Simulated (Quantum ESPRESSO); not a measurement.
## The valence band of CsI as photoemission sees it

What would valence photoemission of CsI look like, and what sets its shape?

Method: DFT, PBE, plane waves, ultrasoft GBRV pseudopotentials, scalar-relativistic, in the first sound run; inputs show where later runs differ, in Quantum ESPRESSO 7.5.

Report form: the programs' logs are mostly left out.

### Step 1. Set-up

It takes space group Pm-3m (No. 221, cubic). Conventional cell: a = 4.567 Å, b = 4.567 Å, c = 4.567 Å, α = 90.00°, β = 90.00°, γ = 90.00°. Nearest to Cs lie 8 I at 3.95 Å. Nearest to I lie 8 Cs at 3.95 Å. Farther neighbours and most contacts between anions are not listed.

### Step 2. The base run: self-consistent run

First the self-consistent run; potential, DOS and bands follow from it in later steps.

The input, scf.in:

```
&control
  calculation = 'scf'
  prefix = 'pes'
  outdir = './tmp'
  pseudo_dir = './pp'
  tprnfor = .true.
  tstress = .true.
/
&system
  ibrav = 0
  nat = 2
  ntyp = 2
  ecutwfc = 40.0
  ecutrho = 200.0
  occupations = 'smearing'
  nbnd = 16
  smearing = 'fd'
  degauss = 0.00147
/
&electrons
  conv_thr = 1.2e-08
  mixing_beta = 0.5
  electron_maxstep = 120
/
ATOMIC_SPECIES
Cs 132.9055 cs_pbe_v1.uspp.F.UPF
I 126.9045 i_pbe_v1.uspp.F.UPF
CELL_PARAMETERS angstrom
 4.566700000 0.000000000 0.000000000
 0.000000000 4.566700000 0.000000000
 0.000000000 0.000000000 4.566700000
ATOMIC_POSITIONS crystal
Cs 0.000000000 0.000000000 0.000000000
I 0.500000000 0.500000000 0.500000000
K_POINTS automatic
6 6 6 0 0 0
```

Command:

```
> OMP_NUM_THREADS=1 mpirun -n 4 pw.x -nk 4 -in scf.in > scf.out
```

It took 4.1 s on 4 MPI ranks of Arm Neoverse V2, shared host.

This step gave:

```yaml
free_energy: -1754.3472 eV
fermi_energy: 6.096 eV
pressure: 0.734 GPa
gap_on_the_k_mesh: 3.888 eV
```

At this level the gap is 3.89 eV on the k-mesh of the self-consistent run, which can miss the band edges.

### Step 3. The base run: levels for the DOS

The levels for the density of states are solved on the fixed potential, without another SCF cycle.

nscf.in, as its differences from scf.in of step 2:

```diff
@@ -1,3 +1,3 @@
 &control
-  calculation = 'scf'
+  calculation = 'nscf'
   prefix = 'pes'
@@ -5,4 +5,3 @@
   pseudo_dir = './pp'
-  tprnfor = .true.
-  tstress = .true.
+  verbosity = 'high'
 /
@@ -23,2 +22,3 @@
   electron_maxstep = 120
+  diago_full_acc = .true.
 /
@@ -35,2 +35,2 @@
 K_POINTS automatic
-6 6 6 0 0 0
+10 10 10 0 0 0
```

Command:

```
> OMP_NUM_THREADS=1 mpirun -n 4 pw.x -nk 4 -in nscf.in > nscf.out
```

It took 10 s on 4 MPI ranks.

Numbers from this step:

* Fermi energy: 6.204 eV

### Step 4. Projected DOS and spectra

projwfc.x splits the states by atom and shell, which the spectra need, since each shell has its own cross section.

The input, projwfc.in:

```
&projwfc
  prefix = 'pes'
  outdir = './tmp'
  filpdos = 'pes'
  ngauss = 0
  degauss = 0.00735
  DeltaE = 0.05
  Emin = -23.8
  Emax = 18.2
/
```

Command:

```
> OMP_NUM_THREADS=1 mpirun -n 4 projwfc.x -nk 4 -in projwfc.in > projwfc.out
```

It took 1.1 s on 4 MPI ranks.

This step gave:

```
zero of energy                                 : valence-band maximum
gap from the DOS mesh                          : 3.888 eV
share of occupied states in no projected shell : 9.00e-4 of the occupied states in the window
```

The DOS has structure finer than the step of the table below, so its rows give means over 1 eV, whole bins alone (the curve runs from -20.7 to 8.55 eV). Peaks (eV: height): total -20.4: 10.3, -10.6: 7.29, -7.2: 13.2, -0.3: 6.80; Cs 5p -7.3: 12.3; I 5p -1.1: 4.77, -0.3: 6.33; I 5s -10.6: 5.34; Cs 5d 5.2: 2.56, 6.2: 3.38, 6.9: 2.23, 7.4: 2.84.

Table of DOS by E, zero at the valence-band maximum; means over each step; 7 of 8 lines; values in states/eV/cell:

```
E (eV)   total    Cs 5p     I 5p     I 5s    Cs 5d    Cs 6p    Cs 6s
   -20    1.89   8.2e-4   9.8e-4   4.2e-4   0.0768    0.119   0.0457
   -19       0        0        0        0        0        0        0
   -18       0        0        0        0        0        0        0
   -17       0        0        0        0        0        0        0
   -16       0        0        0        0        0        0        0
   -15       0        0        0        0        0        0        0
   -14       0        0        0        0        0        0        0
   -13       0        0        0        0        0        0        0
   -12       0        0        0        0        0        0        0
   -11    1.39   0.0147   1.7e-4     1.01    0.138    0.173   0.0502
   -10   0.615  0.00344   2.0e-4    0.476   0.0882   0.0410  0.00613
    -9       0        0        0        0        0        0        0
    -8   0.132    0.125  0.00254   7.9e-4  0.00207  0.00145   2.7e-4
    -7    5.86     5.49   0.0509   0.0447    0.117    0.137   0.0334
    -6       0        0        0        0        0        0        0
    -5       0        0        0        0        0        0        0
    -4       0        0        0        0        0        0        0
    -3       0        0        0        0        0        0        0
    -2  0.0342        0   0.0239   2.6e-5  0.00513   6.7e-4  0.00457
    -1    3.65        0     2.87   0.0108    0.404    0.241    0.121
     0    2.31        0     2.13  0.00541    0.112   0.0530  0.00549
     1       0        0        0        0        0        0        0
     2       0        0        0        0        0        0        0
     3       0        0        0        0        0        0        0
     4   0.183        0  0.00388   0.0100    0.121  0.00392   0.0383
     5    2.35        0   0.0857    0.147     1.61    0.127    0.233
     6    3.25        0    0.136    0.193     2.08    0.286    0.156
     7    3.19        0    0.219   0.0229     1.89    0.282    0.106
     8    2.97        0    0.264   0.0227     1.58    0.338    0.179
```

Sums over each group's atoms; a table of it gives point samples, which can step over narrow peaks. The DOS of the group by E, zero at the valence-band maximum; values in states/eV:

```
E (eV)  Cs1: Cs 5p  I2: I 5p  I2: I 5s  Cs1: Cs 5d  Cs1: Cs 6p  Cs1: Cs 6s  Cs1: Cs 5s
   -20           0         0         0      1.3e-4      2.2e-4      1.5e-4     0.00292
   -18           0         0         0           0           0           0           0
   -16           0         0         0           0           0           0           0
   -14           0         0         0           0           0           0           0
   -12           0         0         0           0           0           0           0
   -10           0         0         0           0           0           0           0
    -8           0         0         0           0           0           0           0
    -6           0         0         0           0           0           0           0
    -4           0         0         0           0           0           0           0
    -2           0         0         0           0           0      4.8e-7           0
     0           0      1.13    8.3e-4      0.0328     0.00963      2.2e-4           0
     2           0         0         0           0           0           0           0
     4           0    4.6e-4   0.00621     0.00361      9.2e-4      0.0188           0
     6           0     0.120     0.189        1.22       0.195      0.0759           0
     8           0     0.251    0.0286        1.32       0.353       0.114           0
```

This run's widths, added to any smearing of the DOS itself: Gaussian 0.1 eV, Lorentzian 0.05 eV plus 0.05 an eV of depth. The intensity by binding energy, zero at the valence-band maximum; values in % of the maximum within 13 eV:

```
binding energy (eV)  21.2 eV  100 eV  1486.7 eV  5950 eV
                 -1    0.283   0.388      0.384    0.380
                  0     11.7    16.0       16.4     15.6
                  1     29.2    39.2       40.2     38.1
                  2    0.645   0.848      0.847    0.831
                  3    0.434   0.539      0.523    0.534
                  4    0.615   0.718      0.694    0.714
                  5     1.23    1.35       1.32     1.35
                  6     4.16    4.31       4.27     4.31
                  7     78.1    78.0       78.1     78.1
                  8     9.30    9.74       9.61     9.72
                  9     1.79    2.92       2.58     2.87
                 10        -    8.18       5.92     7.84
                 11        -    11.0       7.77     10.5
                 12        -    1.62       1.20     1.56
                 13        -   0.750      0.579    0.731
                 14        -   0.526      0.410    0.519
                 15        -   0.477      0.369    0.475
                 16        -   0.535      0.406    0.538
                 17        -   0.742      0.553    0.751
                 18        -    1.32      0.973     1.35
                 19        -    3.49       2.54     3.56
                 20        -    17.6       12.8     18.0
```

Maxima picked by a test of local sharpness, so broad peaks and shoulders can be missing; peaks within 0.45 eV of a curve's cut are left out. Valence peaks, by row:

```
photon energy (eV)  binding energy (eV)  height (% of the maximum within 13 eV)  main shell  its share (%)
              21.2                7.176                                     100       Cs 5p          99.16
              21.2                1.026                                   30.01        I 5p          94.03
              21.2               0.2261                                   40.04        I 5p          97.91
               100                10.58                                   28.99        I 5s          95.59
               100                7.176                                     100       Cs 5p          97.81
               100                1.026                                   40.18        I 5p           96.3
               100               0.2261                                   54.42        I 5p          98.75
              1487                10.58                                   20.33        I 5s          93.13
              1487                7.176                                     100       Cs 5p          98.13
              1487                1.026                                   41.29        I 5p          95.76
              1487               0.2261                                   55.74        I 5p          98.52
              5950                10.58                                   27.65        I 5s          95.74
              5950                7.176                                     100       Cs 5p          97.95
              5950                1.026                                   39.05        I 5p          96.93
              5950               0.2261                                   53.17        I 5p           98.9
```

The spectra weight each projected shell by its atomic cross section (Dirac–Hartree–Slater) and angular factor, for unpolarised light with the analyser at 54.7° from the beam. Broadening, on top of any smearing of the DOS itself: a Gaussian of 0.1 eV and a Lorentzian of 0.05 eV plus 0.05 times the binding energy (full widths). Curves are cut 10 eV under the photon energy, above any shell that the free atom's threshold puts out of reach, or at the lower edge of the window: 9.5 eV at 21.2 eV, 20.7 eV at 100 eV, 20.7 eV at 1486.7 eV and 20.7 eV at 5950 eV. Dipole terms alone, which is rough above 3 keV; no background, satellites or final-state effects.

Share of each shell in the spectrum's area (%), by photon energy:

```
shell  21.2 eV  100 eV  1486.7 eV  5950 eV
Cs 5s      0.0    14.2       11.1     14.7
Cs 5p     69.1    44.0       47.8     44.5
 I 5s      0.0    14.9       11.0     14.4
 I 5p     29.5    26.0       28.8     25.8
```

Cross sections used, in Mb an electron:

```
shell  21.2 eV  100 eV  1486.7 eV  5950 eV
Cs 5s        -   0.057     0.0013   9.3e-5
Cs 5p      4.1   0.037     0.0011   6.0e-5
 I 5s        -   0.046     9.6e-4   7.1e-5
 I 5p      1.9   0.024     7.5e-4   3.8e-5
```

### Step 5. The base run: bands

The bands are solved at chosen points on the fixed potential.

bands.in, as its differences from nscf.in of step 3:

```diff
@@ -1,3 +1,3 @@
 &control
-  calculation = 'nscf'
+  calculation = 'bands'
   prefix = 'pes'
@@ -34,3 +34,12 @@
 I 0.500000000 0.500000000 0.500000000
-K_POINTS automatic
-10 10 10 0 0 0
+K_POINTS crystal
+92
+ 0.00000000 0.00000000 0.00000000 1
+ 0.00000000 0.03333333 0.00000000 1
+ 0.00000000 0.06666667 0.00000000 1
+ 0.00000000 0.10000000 0.00000000 1
+ 0.00000000 0.13333333 0.00000000 1
+ 0.00000000 0.16666667 0.00000000 1
+ ! [... 84 more points ...]
+ 0.50000000 0.50000000 0.03333333 1
+ 0.50000000 0.50000000 0.00000000 1
```

Command:

```
> OMP_NUM_THREADS=1 mpirun -n 4 pw.x -nk 4 -in bands.in > bands.out
```

The job ended after 15 s (4 MPI ranks; 61 s of CPU time).

This step gave:

```
gap on the path              : 3.888 eV
least direct gap on the path : 3.973 eV
valence top on path          : 0 eV
```

Electronic bands along the path, in eV, zero at the valence-band maximum; v1 is the highest filled band, c1 the lowest empty one:

```
          point     v4     v3     v2     v1    c1    c2    c3
              Γ  -7.08  -0.09  -0.09  -0.09  3.89  4.20  4.20
0.47 of the way  -7.05  -0.86  -0.15  -0.15  4.51  4.88  5.31
              X  -7.01  -1.55  -0.23  -0.23  5.22  6.50  6.74
0.47 of the way  -7.00  -1.25  -0.55  -0.14  5.03  5.61  6.82
              M  -6.97  -0.85  -0.85   0.00  4.26  4.94  6.12
0.53 of the way  -7.03  -0.91  -0.51  -0.14  5.00  5.19  5.87
              Γ  -7.08  -0.09  -0.09  -0.09  3.89  4.20  4.20
0.53 of the way  -7.17  -0.75  -0.75  -0.72  6.07  6.09  6.09
              R  -7.33  -1.30  -1.30  -1.30  7.18  7.18  7.18
0.47 of the way  -7.19  -1.12  -0.88  -0.54  5.52  5.88  6.07
              X  -7.01  -1.55  -0.23  -0.23  5.22  6.50  6.74
      jump to R  -7.33  -1.30  -1.30  -1.30  7.18  7.18  7.18
0.53 of the way  -7.14  -1.06  -1.06  -0.67  5.23  6.24  6.40
              M  -6.97  -0.85  -0.85   0.00  4.26  4.94  6.12
```

At this level the gap is 3.89 eV on the path.

On this path the gap is indirect, 3.89 eV, with the valence top at M and the conduction bottom at Γ. The least direct gap is 3.97 eV.

### Step 6. With spin–orbit coupling: self-consistent run

This step: DFT, PBE, plane waves, norm-conserving PseudoDojo pseudopotentials, with spin-orbit coupling (Quantum ESPRESSO 7.5).

Spin–orbit coupling splits and shifts levels of heavy atoms, so the bands are solved again with spinors.

Changes to scf.in since step 2:

```diff
@@ -12,8 +12,10 @@
   ntyp = 2
-  ecutwfc = 40.0
-  ecutrho = 200.0
+  ecutwfc = 70.0
+  ecutrho = 280.0
   occupations = 'smearing'
-  nbnd = 16
+  nbnd = 32
   smearing = 'fd'
   degauss = 0.00147
+  noncolin = .true.
+  lspinorb = .true.
 /
@@ -25,4 +27,4 @@
 ATOMIC_SPECIES
-Cs 132.9055 cs_pbe_v1.uspp.F.UPF
-I 126.9045 i_pbe_v1.uspp.F.UPF
+Cs 132.9055 Cs.upf
+I 126.9045 I.upf
 CELL_PARAMETERS angstrom
```

Command:

```
> OMP_NUM_THREADS=1 mpirun -n 4 pw.x -nk 4 -in scf.in > scf.out
```

Run time: 31 s. Hardware: 4 MPI ranks.

This step gave:

```yaml
free_energy: -991.8691 eV
fermi_energy: 6.132 eV
pressure: 0.754 GPa
gap_on_the_k_mesh: 3.640 eV
```

The run ends at a pressure of 0.75 GPa.

### Step 7. With spin–orbit coupling: levels for the DOS

Changes to nscf.in since step 3:

```diff
@@ -11,8 +11,10 @@
   ntyp = 2
-  ecutwfc = 40.0
-  ecutrho = 200.0
+  ecutwfc = 70.0
+  ecutrho = 280.0
   occupations = 'smearing'
-  nbnd = 16
+  nbnd = 32
   smearing = 'fd'
   degauss = 0.00147
+  noncolin = .true.
+  lspinorb = .true.
 /
@@ -25,4 +27,4 @@
 ATOMIC_SPECIES
-Cs 132.9055 cs_pbe_v1.uspp.F.UPF
-I 126.9045 i_pbe_v1.uspp.F.UPF
+Cs 132.9055 Cs.upf
+I 126.9045 I.upf
 CELL_PARAMETERS angstrom
```

Command:

```
> OMP_NUM_THREADS=1 mpirun -n 4 pw.x -nk 4 -in nscf.in > nscf.out
```

Elapsed: 2 min, on 4 MPI ranks.

This step gave:

```yaml
fermi_energy: 6.162 eV
```

### Step 8. Projected DOS and spectra

The input, projwfc.in:

```
&projwfc
  prefix = 'pes'
  outdir = './tmp'
  filpdos = 'pes'
  ngauss = 0
  degauss = 0.00588
  DeltaE = 0.05
  Emin = -23.84
  Emax = 18.16
/
```

Command:

```
> OMP_NUM_THREADS=1 mpirun -n 4 projwfc.x -nk 4 -in projwfc.in > projwfc.out
```

It took 1.3 s on 4 MPI ranks; 5.1 s of CPU time.

Numbers from this step:

| Quantity | Value |
| --- | --- |
| gap from the DOS mesh | 3.64 eV |
| share of occupied states in no projected shell | 0.005 of the occupied states in the window |

Maxima picked by a test of local sharpness, so broad peaks and shoulders can be missing; peaks within 0.45 eV of a curve's cut are left out. Valence peaks, by row:

```
photon energy (eV)  binding energy (eV)  height (% of the maximum within 13 eV)  main shell  its share (%)
              21.2                 8.53                                   65.09       Cs 5p          99.57
              21.2                 6.93                                     100       Cs 5p          99.39
              21.2                 1.63                                   21.63        I 5p          99.81
              21.2               0.8299                                   22.69        I 5p          99.85
              21.2               0.2799                                   21.54        I 5p          99.89
               100                10.78                                   73.01        I 5s          97.74
               100                 8.53                                    65.5       Cs 5p          97.82
               100                 6.93                                     100       Cs 5p          98.25
               100                 1.63                                   30.22        I 5p          98.13
               100               0.8299                                   31.49        I 5p          98.82
               100               0.2799                                   29.72        I 5p           99.5
              1487                10.78                                   50.07        I 5s           97.1
              1487                 8.53                                   65.36       Cs 5p          98.31
              1487                 6.93                                     100       Cs 5p          98.53
              1487                 1.63                                   30.64        I 5p          98.86
              1487               0.8299                                   32.03        I 5p          99.26
              1487               0.2799                                   30.31        I 5p          99.65
              5415                10.78                                   66.91        I 5s          97.72
              5415                 8.53                                   65.47       Cs 5p          97.97
              5415                 6.93                                     100       Cs 5p          98.36
              5415                 1.63                                   29.55        I 5p          98.48
              5415               0.8299                                   30.84        I 5p          99.03
              5415               0.2799                                   29.14        I 5p          99.56
```

Spectra as before, but with a recipe of its own (widths, and in some runs the light), which changes peak heights and what is resolved: Gaussian 0.2 eV, Lorentzian 0.05 eV plus 0 times the binding energy, linear light, analyser at 54.7°, Fermi edge at 77 K; some photon energies differ too.

Side by side:

```
                  quantity  this run  base run  difference
gap from the DOS mesh (eV)      3.64     3.888      -0.248
```

One result that differs is the gap from the DOS mesh, 3.64 eV against 3.89 eV.

### Step 9. With spin–orbit coupling: bands

Changes to bands.in since step 5:

```diff
@@ -11,8 +11,10 @@
   ntyp = 2
-  ecutwfc = 40.0
-  ecutrho = 200.0
+  ecutwfc = 70.0
+  ecutrho = 280.0
   occupations = 'smearing'
-  nbnd = 16
+  nbnd = 32
   smearing = 'fd'
   degauss = 0.00147
+  noncolin = .true.
+  lspinorb = .true.
 /
@@ -25,4 +27,4 @@
 ATOMIC_SPECIES
-Cs 132.9055 cs_pbe_v1.uspp.F.UPF
-I 126.9045 i_pbe_v1.uspp.F.UPF
+Cs 132.9055 Cs.upf
+I 126.9045 I.upf
 CELL_PARAMETERS angstrom
```

Command:

```
> OMP_NUM_THREADS=1 mpirun -n 4 pw.x -nk 4 -in bands.in > bands.out
```

It took 3.5 min on 4 MPI ranks.

Numbers from this step:

| Item | Value |
| --- | --- |
| gap on the path | 3.640 eV |
| least direct gap on the path | 3.640 eV |

The electronic bands at the labelled points (eV, zero at the valence-band maximum; v1 is the highest filled band, c1 the lowest empty one):

```
          point     v4     v3     v2     v1    c1    c2    c3    c4
              Γ   0.00   0.00   0.00   0.00  3.64  3.64  3.94  3.94
0.47 of the way  -0.48  -0.48  -0.08  -0.08  4.26  4.26  4.64  4.64
              X  -0.71  -0.71  -0.18  -0.18  4.97  4.97  6.24  6.24
0.47 of the way  -0.82  -0.82  -0.22  -0.22  4.78  4.78  5.36  5.36
              M  -0.90  -0.90  -0.12  -0.12  4.01  4.01  4.69  4.69
0.53 of the way  -0.69  -0.69  -0.20  -0.20  4.74  4.74  4.94  4.94
              Γ   0.00   0.00   0.00   0.00  3.64  3.64  3.94  3.94
0.53 of the way  -0.75  -0.75  -0.72  -0.72  5.77  5.77  5.83  5.83
              R  -1.32  -1.32  -1.32  -1.32  6.63  6.63  7.08  7.08
0.47 of the way  -1.00  -1.00  -0.64  -0.64  5.26  5.26  5.63  5.63
              X  -0.71  -0.71  -0.18  -0.18  4.97  4.97  6.24  6.24
      jump to R  -1.32  -1.32  -1.32  -1.32  6.63  6.63  7.08  7.08
0.53 of the way  -1.09  -1.09  -0.76  -0.76  4.98  4.98  5.98  5.98
              M  -0.90  -0.90  -0.12  -0.12  4.01  4.01  4.69  4.69
```

The two runs compared:

```
                         quantity  this run  base run  difference
             gap on the path (eV)    3.6399    3.8882      -0.248
least direct gap on the path (eV)    3.6399    3.9731      -0.333
```

The two runs differ clearly in the least direct gap on the path: 3.64 eV against 3.97 eV.

(Part 1 of 2 ends here.)

[Logs are printed without paths, hosts, clocks, repeated set-up lines and the standing remarks that a program may print on its own settings, such as how far it seeks lower states.]

[Hosts, paths, dates, database ids (printed as entryN), source tags and the programs' standing remarks are cut or masked in the printed files.]

[Maps of the electrostatic potential energy from the unnamed code leave out the sawtooth potential of an applied field or a dipole correction, so their vacuum need not be flat; work functions include it.]

[Peak lists hold at most the 14 tallest peaks of each spectrum; further lines can be left out.]
